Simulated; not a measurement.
# Converging the field response of a SrHfO3 (001), SrO faces film, part 2 of 3

Aim: a convergence study of the equivalent conductor thickness of a SrHfO3 (001), SrO faces film, with the cost of each setting.

Plane-wave DFT, PBE, built-in PAW (the session's first sound run).

So far, equivalent conductor thickness p/(ε₀AE) (Å): step 2 (run, setting first choice) 9.29; step 5 (single point, box 26.2 Å (run 2)) 9.29; step 6 (run, box 26.2 Å (run 2)) 11.4; step 7 (single point, box 26.2 Å (run 3)) 9.54; step 8 (single point, box 26.2 Å (run 4)) 9.31.

### 9. Run, box 26.2 Å (run 3)

input.yaml reads:

```yaml
crystal:
  lattice:
    - [4.08, 0.0, 0.0]
    - [0.0, 4.08, 0.0]
    - [0.0, 0.0, 26.16]
  atoms:
    - { symbol: Sr, position: [0.0, 0.0, 0.3440366972] }
    - { symbol: O, position: [0.5, 0.5, 0.3440366972] }
    - { symbol: Hf, position: [0.5, 0.5, 0.4220183486] }
    - { symbol: O, position: [0.0, 0.5, 0.4220183486] }
    - { symbol: O, position: [0.5, 0.0, 0.4220183486] }
    - { symbol: Sr, position: [0.0, 0.0, 0.5] }
    - { symbol: O, position: [0.5, 0.5, 0.5] }
    - { symbol: Hf, position: [0.5, 0.5, 0.5779816514] }
    - { symbol: O, position: [0.0, 0.5, 0.5779816514] }
    - { symbol: O, position: [0.5, 0.0, 0.5779816514] }
    - { symbol: Sr, position: [0.0, 0.0, 0.6559633028] }
    - { symbol: O, position: [0.5, 0.5, 0.6559633028] }
kpoints:
  mp_grid: { grid: [12, 12, 1] }
hamiltonian:
  xc: pbe
scf:
  occupations: { method: fixed }
  convergence: { dr2_threshold: 1.0e-10 }
efield:
  axis: 3
  dipole_correction: true
  ramp_position: 0.97
  ramp_width: 0.06
  amplitude: 0.1
output:
  write_potential: true
  write_density: true
  volumetric_format: npy
```

Started as:

```
$ dft run input.yaml --threads 2 --pin off --max-ram 3072MiB --backend cpu --events-out ev --progress --plain --runs-dir out
```

Numbers of over 12 decimals in the logs are rounded to 6 here.

The log of the run:

```text
[...]
Crystal: 12 atoms, lattice volume = 435.470 Å³
Basis set: ecut = 420 eV, 8519 PW (Γ)
Bands: 75, of which v1, the nominal top of the filled ones, is band 62 counted from 1 (61 counted from 0)
Symmetry: 8 space group operations
k-points: 28 of 144
[...]
k-point 0: bands = [... 58 lower, 1.9612, 1.9612, 2.1417, 2.1417, 4.1823, 4.6454, 5.3467, 6.2505, ... 9 higher]
  k-point 1: bands = [... 58 lower, 1.9096, 1.9253, 2.0245, 2.1188, 4.2409, 4.7026, 5.4113, 6.3947, ... 9 higher]
  k-point 2: bands = [... 58 lower, 1.6766, 1.8441, 2.0664, 2.0943, 4.4116, 4.8708, 5.6011, 6.5796, ... 9 higher]
  k-point 27: bands = [... 58 lower, 2.1197, 2.1523, 2.1523, 2.2119, 6.9572, 6.9572, 7.1985, 7.1985, ... 9 higher]
[key lines of the parts left out:]
SCF converged after 16 iterations
Free energy (F): -46066.428163 eV
Fermi energy:    2.211860 eV
Dipole field:    D = 0.035511 V/Å  (p = 0.085460 e·Å, saw-weighted, corrected)
```

Run time: 1.9 min. Hardware: 2 threads of Intel Xeon at 2.10GHz (Emerald Rapids), shared host; peak memory 1.3 GiB; 3.3 min of CPU time.

The dipole corresponds to a conductor 9.290 Å thick, +0.01 % from the first choice, at 2.5 times its CPU time.

### 10. Single point, box 18.2 Å

The cell differs from the one that the last finished run ended in (c 26.160 → 18.160 Å).

input.yaml, the sections that differ from step 9:

```yaml
crystal:
  lattice:
    - [4.08, 0.0, 0.0]
    - [0.0, 4.08, 0.0]
    - [0.0, 0.0, 18.16]
  atoms:
    - { symbol: Sr, position: [0.0, 0.0, 0.2753303965] }
    - { symbol: O, position: [0.5, 0.5, 0.2753303965] }
    - { symbol: Hf, position: [0.5, 0.5, 0.3876651982] }
    - { symbol: O, position: [0.0, 0.5, 0.3876651982] }
    - { symbol: O, position: [0.5, 0.0, 0.3876651982] }
    - { symbol: Sr, position: [0.0, 0.0, 0.5] }
    - { symbol: O, position: [0.5, 0.5, 0.5] }
    - { symbol: Hf, position: [0.5, 0.5, 0.6123348018] }
    - { symbol: O, position: [0.0, 0.5, 0.6123348018] }
    - { symbol: O, position: [0.5, 0.0, 0.6123348018] }
    - { symbol: Sr, position: [0.0, 0.0, 0.7246696035] }
    - { symbol: O, position: [0.5, 0.5, 0.7246696035] }
kpoints:
  mp_grid: { grid: [6, 6, 1] }
# hamiltonian, scf, efield, output: as in step 9
```

The log of the run:

```text
[...]
Crystal: 12 atoms, lattice volume = 302.299 Å³
Basis set: ecut = 420 eV, 5909 PW (Γ)
Bands: 75, of which v1, the nominal top of the filled ones, is band 62 counted from 1 (61 counted from 0)
Symmetry: 8 space group operations
k-points: 10 of 36
[...]
k-point 0: bands = [... 58 lower, 4.3903, 4.3903, 4.5712, 4.5712, 6.5857, 7.1859, 8.6795, 8.7067, ... 9 higher]
  k-point 1: bands = [... 58 lower, 4.1060, 4.2731, 4.4958, 4.5248, 6.8245, 7.3913, 9.0562, 9.1423, ... 9 higher]
  k-point 2: bands = [... 58 lower, 4.1242, 4.3914, 4.4437, 4.5235, 7.4792, 7.9898, 9.3812, 9.6231, ... 9 higher]
  k-point 9: bands = [... 58 lower, 4.5487, 4.5817, 4.5817, 4.6414, 9.3874, 9.3874, 9.6230, 9.6230, ... 9 higher]
[key lines of the parts left out:]
SCF converged after 16 iterations
Free energy (F): -46066.427666 eV
Fermi energy:    4.641410 eV
Dipole field:    D = 0.050748 V/Å  (p = 0.084779 e·Å, saw-weighted, corrected)
```

Elapsed: 28 s, on 2 threads; peak memory 0.7 GiB.

The dipole corresponds to a conductor 9.216 Å thick, -0.79 % from the first choice, at 0.57 times its CPU time.

### 11. Single point, box 22.2 Å

The cell differs from the one that the last finished run ended in (c 18.160 → 22.160 Å).

input.yaml, the sections that differ from step 10:

```yaml
crystal:
  lattice:
    - [4.08, 0.0, 0.0]
    - [0.0, 4.08, 0.0]
    - [0.0, 0.0, 22.16]
  atoms:
    - { symbol: Sr, position: [0.0, 0.0, 0.3158844765] }
    - { symbol: O, position: [0.5, 0.5, 0.3158844765] }
    - { symbol: Hf, position: [0.5, 0.5, 0.4079422383] }
    - { symbol: O, position: [0.0, 0.5, 0.4079422383] }
    - { symbol: O, position: [0.5, 0.0, 0.4079422383] }
    - { symbol: Sr, position: [0.0, 0.0, 0.5] }
    - { symbol: O, position: [0.5, 0.5, 0.5] }
    - { symbol: Hf, position: [0.5, 0.5, 0.5920577617] }
    - { symbol: O, position: [0.0, 0.5, 0.5920577617] }
    - { symbol: O, position: [0.5, 0.0, 0.5920577617] }
    - { symbol: Sr, position: [0.0, 0.0, 0.6841155235] }
    - { symbol: O, position: [0.5, 0.5, 0.6841155235] }
# kpoints, hamiltonian, scf, efield, output: as in step 10
```

The log of the run:

```text
[...]
Crystal: 12 atoms, lattice volume = 368.884 Å³
Basis set: ecut = 420 eV, 7195 PW (Γ)
Bands: 75, of which v1, the nominal top of the filled ones, is band 62 counted from 1 (61 counted from 0)
Symmetry: 8 space group operations
k-points: 10 of 36
[...]
k-point 0: bands = [... 58 lower, 2.9560, 2.9560, 3.1365, 3.1365, 5.1891, 5.6500, 6.6597, 7.2450, ... 9 higher]
  k-point 1: bands = [... 58 lower, 2.6714, 2.8389, 3.0611, 3.0891, 5.4196, 5.8713, 6.9307, 7.6998, ... 9 higher]
  k-point 2: bands = [... 58 lower, 2.6899, 2.9568, 3.0091, 3.0884, 6.0653, 6.4978, 7.6395, 7.9773, ... 9 higher]
  k-point 9: bands = [... 58 lower, 3.1144, 3.1470, 3.1470, 3.2066, 7.9523, 7.9523, 8.1933, 8.1933, ... 9 higher]
[key lines of the parts left out:]
SCF converged after 16 iterations
Free energy (F): -46066.427681 eV
Fermi energy:    3.206605 eV
Dipole field:    D = 0.041886 V/Å  (p = 0.085389 e·Å, saw-weighted, corrected)
```

Elapsed: 36 s, on 2 threads; peak memory 0.8 GiB.

The dipole corresponds to a conductor 9.282 Å thick, -0.07 % from the first choice, at 0.74 times its CPU time.

### 12. Run, box 34.2 Å

The cell differs from the one that the last finished run ended in (c 22.160 → 34.160 Å).

input.yaml, the sections that differ from step 11:

```yaml
crystal:
  lattice:
    - [4.08, 0.0, 0.0]
    - [0.0, 4.08, 0.0]
    - [0.0, 0.0, 34.16]
  atoms:
    - { symbol: Sr, position: [0.0, 0.0, 0.3805620609] }
    - { symbol: O, position: [0.5, 0.5, 0.3805620609] }
    - { symbol: Hf, position: [0.5, 0.5, 0.4402810304] }
    - { symbol: O, position: [0.0, 0.5, 0.4402810304] }
    - { symbol: O, position: [0.5, 0.0, 0.4402810304] }
    - { symbol: Sr, position: [0.0, 0.0, 0.5] }
    - { symbol: O, position: [0.5, 0.5, 0.5] }
    - { symbol: Hf, position: [0.5, 0.5, 0.5597189696] }
    - { symbol: O, position: [0.0, 0.5, 0.5597189696] }
    - { symbol: O, position: [0.5, 0.0, 0.5597189696] }
    - { symbol: Sr, position: [0.0, 0.0, 0.6194379391] }
    - { symbol: O, position: [0.5, 0.5, 0.6194379391] }
# kpoints, hamiltonian, scf, efield, output: as in step 11
```

The log of the run:

```text
[...]
Crystal: 12 atoms, lattice volume = 568.641 Å³
Basis set: ecut = 420 eV, 11131 PW (Γ)
Bands: 75, of which v1, the nominal top of the filled ones, is band 62 counted from 1 (61 counted from 0)
Symmetry: 8 space group operations
k-points: 10 of 36
[...]
k-point 0: bands = [... 58 lower, 0.6720, 0.6720, 0.8524, 0.8524, 2.8940, 3.3573, 3.7400, 4.5384, ... 9 higher]
  k-point 1: bands = [... 58 lower, 0.3873, 0.5548, 0.7770, 0.8051, 3.1233, 3.5840, 3.9893, 4.7955, ... 9 higher]
  k-point 2: bands = [... 58 lower, 0.4058, 0.6728, 0.7251, 0.8044, 3.7710, 4.2140, 4.7270, 5.5095, ... 9 higher]
  k-point 9: bands = [... 58 lower, 0.8304, 0.8630, 0.8630, 0.9226, 5.6684, 5.6684, 5.9097, 5.9097, ... 9 higher]
[key lines of the parts left out:]
SCF converged after 16 iterations
Free energy (F): -46066.427898 eV
Fermi energy:    0.922575 eV
Dipole field:    D = 0.027182 V/Å  (p = 0.085421 e·Å, saw-weighted, corrected)
```

Elapsed: 73 s, on 2 threads; peak memory 1.1 GiB.

The dipole corresponds to a conductor 9.285 Å thick, -0.04 % from the first choice, at 1.5 times its CPU time.

### 13. Single point, box 26.2 Å (run 5)

input.yaml, the sections that differ from step 12:

```yaml
crystal:
  lattice:
    - [4.08, 0.0, 0.0]
    - [0.0, 4.08, 0.0]
    - [0.0, 0.0, 26.16]
  atoms:
    - { symbol: Sr, position: [0.0, 0.0, 0.3440366972] }
    - { symbol: O, position: [0.5, 0.5, 0.3440366972] }
    - { symbol: Hf, position: [0.5, 0.5, 0.4220183486] }
    - { symbol: O, position: [0.0, 0.5, 0.4220183486] }
    - { symbol: O, position: [0.5, 0.0, 0.4220183486] }
    - { symbol: Sr, position: [0.0, 0.0, 0.5] }
    - { symbol: O, position: [0.5, 0.5, 0.5] }
    - { symbol: Hf, position: [0.5, 0.5, 0.5779816514] }
    - { symbol: O, position: [0.0, 0.5, 0.5779816514] }
    - { symbol: O, position: [0.5, 0.0, 0.5779816514] }
    - { symbol: Sr, position: [0.0, 0.0, 0.6559633028] }
    - { symbol: O, position: [0.5, 0.5, 0.6559633028] }
efield:
  axis: 3
  dipole_correction: true
  ramp_position: 0.97
  ramp_width: 0.06
  amplitude: 0.005
# kpoints, hamiltonian, scf, output: as in step 12
```

The log of the run:

```text
[...]
Crystal: 12 atoms, lattice volume = 435.470 Å³
Basis set: ecut = 420 eV, 8519 PW (Γ)
Bands: 75, of which v1, the nominal top of the filled ones, is band 62 counted from 1 (61 counted from 0)
Symmetry: 8 space group operations
k-points: 10 of 36
[...]
k-point 0: bands = [... 58 lower, 1.9757, 1.9757, 2.1306, 2.1306, 4.3675, 4.4807, 5.5945, 6.1575, ... 9 higher]
  k-point 1: bands = [... 58 lower, 1.6570, 1.8566, 2.0573, 2.0885, 4.6152, 4.6865, 5.8545, 6.4063, ... 9 higher]
  k-point 2: bands = [... 58 lower, 1.7058, 1.9549, 2.0232, 2.0793, 5.2697, 5.3061, 6.5911, 7.0315, ... 9 higher]
  k-point 9: bands = [... 58 lower, 2.1450, 2.1450, 2.1497, 2.1861, 7.0554, 7.0554, 7.1054, 7.1054, ... 9 higher]
[key lines of the parts left out:]
SCF converged after 16 iterations
Free energy (F): -46066.423727 eV
Fermi energy:    2.186095 eV
Dipole field:    D = 0.001774 V/Å  (p = 0.004270 e·Å, saw-weighted, corrected)
```

Wall time 41 s (2 threads); peak memory 0.89 GiB; 65 s of CPU time.

The dipole corresponds to a conductor 9.283 Å thick, -0.06 % from the first choice, at 0.81 times its CPU time.

### 14. Single point, box 26.2 Å (run 6)

input.yaml, as its differences from that of step 13:

```diff
@@ -30,3 +30,3 @@
   ramp_width: 0.06
-  amplitude: 0.005
+  amplitude: 0.03
 output:
```

The log of the run:

```text
[...]
Crystal: 12 atoms, lattice volume = 435.470 Å³
Basis set: ecut = 420 eV, 8519 PW (Γ)
Bands: 75, of which v1, the nominal top of the filled ones, is band 62 counted from 1 (61 counted from 0)
Symmetry: 8 space group operations
k-points: 10 of 36
[...]
k-point 0: bands = [... 58 lower, 1.9743, 1.9743, 2.1317, 2.1317, 4.3361, 4.5104, 5.5656, 6.1814, ... 9 higher]
  k-point 1: bands = [... 58 lower, 1.6592, 1.8555, 2.0582, 2.0890, 4.5742, 4.7259, 5.8247, 6.4306, ... 9 higher]
  k-point 2: bands = [... 58 lower, 1.7049, 1.9556, 2.0222, 2.0808, 5.2197, 5.3547, 6.5589, 7.0318, ... 9 higher]
  k-point 9: bands = [... 58 lower, 2.1456, 2.1457, 2.1457, 2.1898, 7.0372, 7.0372, 7.1232, 7.1232, ... 9 higher]
[key lines of the parts left out:]
SCF converged after 16 iterations
Free energy (F): -46066.424101 eV
Fermi energy:    2.189836 eV
Dipole field:    D = 0.010646 V/Å  (p = 0.025621 e·Å, saw-weighted, corrected)
```

The job ended after 43 s (2 threads; peak memory 0.9 GiB; 70 s of CPU time).

The dipole corresponds to a conductor 9.284 Å thick, -0.06 % from the first choice, at 0.88 times its CPU time.

### 15. Single point, box 26.2 Å (run 7)

input.yaml, as its differences from that of step 14:

```diff
@@ -30,3 +30,3 @@
   ramp_width: 0.06
-  amplitude: 0.03
+  amplitude: 0.3
 output:
```

The log of the run:

```text
[...]
Crystal: 12 atoms, lattice volume = 435.470 Å³
Basis set: ecut = 420 eV, 8519 PW (Γ)
Bands: 75, of which v1, the nominal top of the filled ones, is band 62 counted from 1 (61 counted from 0)
Symmetry: 8 space group operations
k-points: 10 of 36
[...]
k-point 0: bands = [... 58 lower, 1.8812, 1.9672, 2.1970, 2.1970, 3.6114, 4.4832, 5.0258, 6.0983, ... 9 higher]
  k-point 1: bands = [... 58 lower, 1.7484, 1.7685, 2.1164, 2.1339, 3.8400, 4.7262, 5.2606, 6.3733, ... 9 higher]
  k-point 2: bands = [... 58 lower, 1.6257, 1.9955, 2.0048, 2.1550, 4.5169, 5.4235, 5.8864, 6.6810, ... 9 higher]
  k-point 9: bands = [... 58 lower, 2.0226, 2.2012, 2.2012, 2.2774, 6.7022, 6.7022, 6.9221, 7.4106, ... 9 higher]
[key lines of the parts left out:]
SCF converged after 16 iterations
Free energy (F): -46066.462263 eV
Fermi energy:    2.277408 eV
Dipole field:    D = 0.107138 V/Å  (p = 0.257835 e·Å, saw-weighted, corrected)
```

Run time: 38 s. Hardware: 2 threads; peak memory 0.9 GiB.

The dipole corresponds to a conductor 9.342 Å thick, +0.58 % from the first choice, at 0.84 times its CPU time.

### 16. Single point, box 26.2 Å (run 8)

input.yaml, as its differences from that of step 15:

```diff
@@ -24,3 +24,3 @@
   occupations: { method: fixed }
-  convergence: { dr2_threshold: 1.0e-10 }
+  convergence: { dr2_threshold: 0.0001 }
 efield:
@@ -30,3 +30,3 @@
   ramp_width: 0.06
-  amplitude: 0.3
+  amplitude: 0.1
 output:
```

The log of the run:

```text
[...]
Crystal: 12 atoms, lattice volume = 435.470 Å³
Basis set: ecut = 420 eV, 8519 PW (Γ)
Bands: 75, of which v1, the nominal top of the filled ones, is band 62 counted from 1 (61 counted from 0)
Symmetry: 8 space group operations
k-points: 10 of 36
[...]
k-point 0: bands = [... 58 lower, 1.9670, 1.9670, 2.1474, 2.1474, 4.1835, 4.6474, 5.3474, 6.2535, ... 9 higher]
  k-point 1: bands = [... 58 lower, 1.6812, 1.8498, 2.0719, 2.0984, 4.4127, 4.8728, 5.6017, 6.5812, ... 9 higher]
  k-point 2: bands = [... 58 lower, 1.7007, 1.9675, 2.0190, 2.0978, 5.0596, 5.5023, 6.3262, 6.9654, ... 9 higher]
  k-point 9: bands = [... 58 lower, 2.1257, 2.1570, 2.1570, 2.2183, 6.9569, 6.9569, 7.1990, 7.1990, ... 9 higher]
[key lines of the parts left out:]
SCF converged after 8 iterations
Free energy (F): -46066.427948 eV
Fermi energy:    2.218321 eV
Dipole field:    D = 0.035670 V/Å  (p = 0.085842 e·Å, saw-weighted, corrected)
```

Run time: 31 s. Hardware: 2 threads; peak memory 0.89 GiB; 55 s of CPU time.

The dipole corresponds to a conductor 9.331 Å thick, +0.46 % from the first choice, at 0.69 times its CPU time.

### 17. Run, box 26.2 Å (run 4)

input.yaml, as its differences from that of step 16:

```diff
@@ -24,3 +24,3 @@
   occupations: { method: fixed }
-  convergence: { dr2_threshold: 0.0001 }
+  convergence: { dr2_threshold: 1.0e-06 }
 efield:
```

The log of the run:

```text
[...]
Crystal: 12 atoms, lattice volume = 435.470 Å³
Basis set: ecut = 420 eV, 8519 PW (Γ)
Bands: 75, of which v1, the nominal top of the filled ones, is band 62 counted from 1 (61 counted from 0)
Symmetry: 8 space group operations
k-points: 10 of 36
[...]
k-point 0: bands = [... 58 lower, 1.9614, 1.9614, 2.1419, 2.1419, 4.1823, 4.6454, 5.3469, 6.2506, ... 9 higher]
  k-point 1: bands = [... 58 lower, 1.6767, 1.8443, 2.0665, 2.0943, 4.4116, 4.8709, 5.6013, 6.5797, ... 9 higher]
  k-point 2: bands = [... 58 lower, 1.6953, 1.9622, 2.0144, 2.0936, 5.0587, 5.5006, 6.3257, 6.9657, ... 9 higher]
  k-point 9: bands = [... 58 lower, 2.1199, 2.1524, 2.1524, 2.2120, 6.9571, 6.9571, 7.1985, 7.1985, ... 9 higher]
[key lines of the parts left out:]
SCF converged after 11 iterations
Free energy (F): -46066.427987 eV
Fermi energy:    2.212039 eV
Dipole field:    D = 0.035514 V/Å  (p = 0.085468 e·Å, saw-weighted, corrected)
```

It took 34 s on 2 threads; peak memory 0.89 GiB; 58 s of CPU time.

The dipole corresponds to a conductor 9.291 Å thick, +0.02 % from the first choice, at 0.73 times its CPU time.

### 18. Run, box 26.2 Å (run 5)

input.yaml, as its differences from that of step 17:

```diff
@@ -24,3 +24,3 @@
   occupations: { method: fixed }
-  convergence: { dr2_threshold: 1.0e-06 }
+  convergence: { dr2_threshold: 1.0e-08 }
 efield:
```

The log of the run:

```text
[...]
Crystal: 12 atoms, lattice volume = 435.470 Å³
Basis set: ecut = 420 eV, 8519 PW (Γ)
Bands: 75, of which v1, the nominal top of the filled ones, is band 62 counted from 1 (61 counted from 0)
Symmetry: 8 space group operations
k-points: 10 of 36
[...]
k-point 0: bands = [... 58 lower, 1.9614, 1.9614, 2.1419, 2.1419, 4.1823, 4.6454, 5.3468, 6.2505, ... 9 higher]
  k-point 1: bands = [... 58 lower, 1.6767, 1.8443, 2.0666, 2.0943, 4.4116, 4.8709, 5.6012, 6.5796, ... 9 higher]
  k-point 2: bands = [... 58 lower, 1.6953, 1.9622, 2.0145, 2.0937, 5.0587, 5.5006, 6.3256, 6.9657, ... 9 higher]
  k-point 9: bands = [... 58 lower, 2.1199, 2.1525, 2.1525, 2.2121, 6.9572, 6.9572, 7.1986, 7.1986, ... 9 higher]
[key lines of the parts left out:]
SCF converged after 13 iterations
Free energy (F): -46066.427988 eV
Fermi energy:    2.212094 eV
Dipole field:    D = 0.035511 V/Å  (p = 0.085460 e·Å, saw-weighted, corrected)
```

It took 34 s on 2 threads; peak memory 0.89 GiB; 57 s of CPU time.

The dipole corresponds to a conductor 9.290 Å thick, +0.01 % from the first choice, at 0.71 times its CPU time.

(Part 2 of 3 ends here.)

[Logs are printed without paths, hosts, clocks, repeated set-up lines and the standing remarks that a program may print on its own settings, such as how far it seeks lower states.]

[Hosts, paths, dates, database ids (printed as entryN), source tags and the programs' standing remarks are cut or masked in the printed files.]

[Maps of the electrostatic potential energy from the program leave out the sawtooth potential of an applied field or a dipole correction, so their vacuum need not be flat; planar profiles and work functions include it.]
